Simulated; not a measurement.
Entries from a set of simulations; values are calculated unless marked as measured.

```cif
data_zn2ses
_symmetry_space_group_name_H-M 'P3m1'
_symmetry_Int_Tables_number 156
_cell_length_a 3.8789
_cell_length_b 3.8789
_cell_length_c 12.7475
_cell_angle_alpha 90.000
_cell_angle_beta 90.000
_cell_angle_gamma 120.000
_cell_volume 166.10
loop_
_atom_site_label
_atom_site_type_symbol
_atom_site_symmetry_multiplicity
_atom_site_Wyckoff_symbol
_atom_site_fract_x
_atom_site_fract_y
_atom_site_fract_z
_atom_site_occupancy
S1 S 1 b 0.33333 0.66667 0.19312 1
S2 S 1 c 0.66667 0.33333 0.43296 1
Se1 Se 1 b 0.33333 0.66667 0.68126 1
Se2 Se 1 c 0.66667 0.33333 0.94136 1
Zn1 Zn 1 b 0.33333 0.66667 0.01119 1
Zn2 Zn 1 c 0.66667 0.33333 0.25016 1
Zn3 Zn 1 b 0.33333 0.66667 0.48944 1
Zn4 Zn 1 c 0.66667 0.33333 0.75050 1
_calc_subject 'Lattice dynamics of (ZnS)2(ZnSe)2 [0001] superlattice, started as wurtzite'
_calc_method 'DFT PBEsol, scalar-relativistic, plane waves, PAW'
_calc_program 'unnamed code'
_calc_settings_of_one_run 'cutoff 420 eV, 9×9×2 k-mesh, fixed occupations'
_calc_cost '4 runs, 24 min in all on 8 threads of Arm Neoverse V2, shared host (the runs of this entry)'
_calc_notes 'The structure was built from a prototype and need not be the compound’s stable phase. The program’s warnings: field response mesh resolution. With the field response the log warns that the k mesh is coarse for the force constants too, so the frequencies may not be converged. The starting cell was built on a prototype and not taken from a measurement, so the phase need not exist. With the macroscopic field of the longitudinal modes the top of the zone-centre spectrum lies at 332 cm⁻¹, against 330 cm⁻¹ without it. Averaged over orientations, the strongest Raman line at 532 nm and 300 K is at 125 cm⁻¹, among the modes without the field; their longitudinal partners can be Raman active too. The tensors are the static, non-resonant ones, while 532 nm light (2.33 eV) lies above the computed gap. These are harmonic frequencies at zero temperature: anharmonic shifts, linewidths and thermal expansion are left out.'
_calc_space_group_after_relaxation_within_0p01_a 'P3m1'
_calc_volume_per_atom '20.8 Å³'
_calc_gap_on_the_k_mesh '1.44 eV'
_calc_highest_optical_mode_at_the_zone_centre_no_lo_to_term '330 cm⁻¹'
_calc_top_of_the_zone_centre_spectrum_with_the_field '332 cm⁻¹'
_calc_lowest_optical_zone_centre_mode '45.0 cm⁻¹'
_calc_mean_high_frequency_dielectric_constant '6.64'
_calc_mean_static_dielectric_constant '9.50'
_calc_largest_born_charge_third_of_the_trace '-2.05 e'
_calc_imaginary_modes_at_gamma_the_only_wavevector_solved 'none'
```

[Logs are printed without paths, hosts, clocks, repeated set-up lines and the standing remarks that a program may print on its own settings, such as how far it seeks lower states.]

[Hosts, paths, dates, database ids (printed as entryN), source tags and the programs' standing remarks are cut or masked in the printed files.]
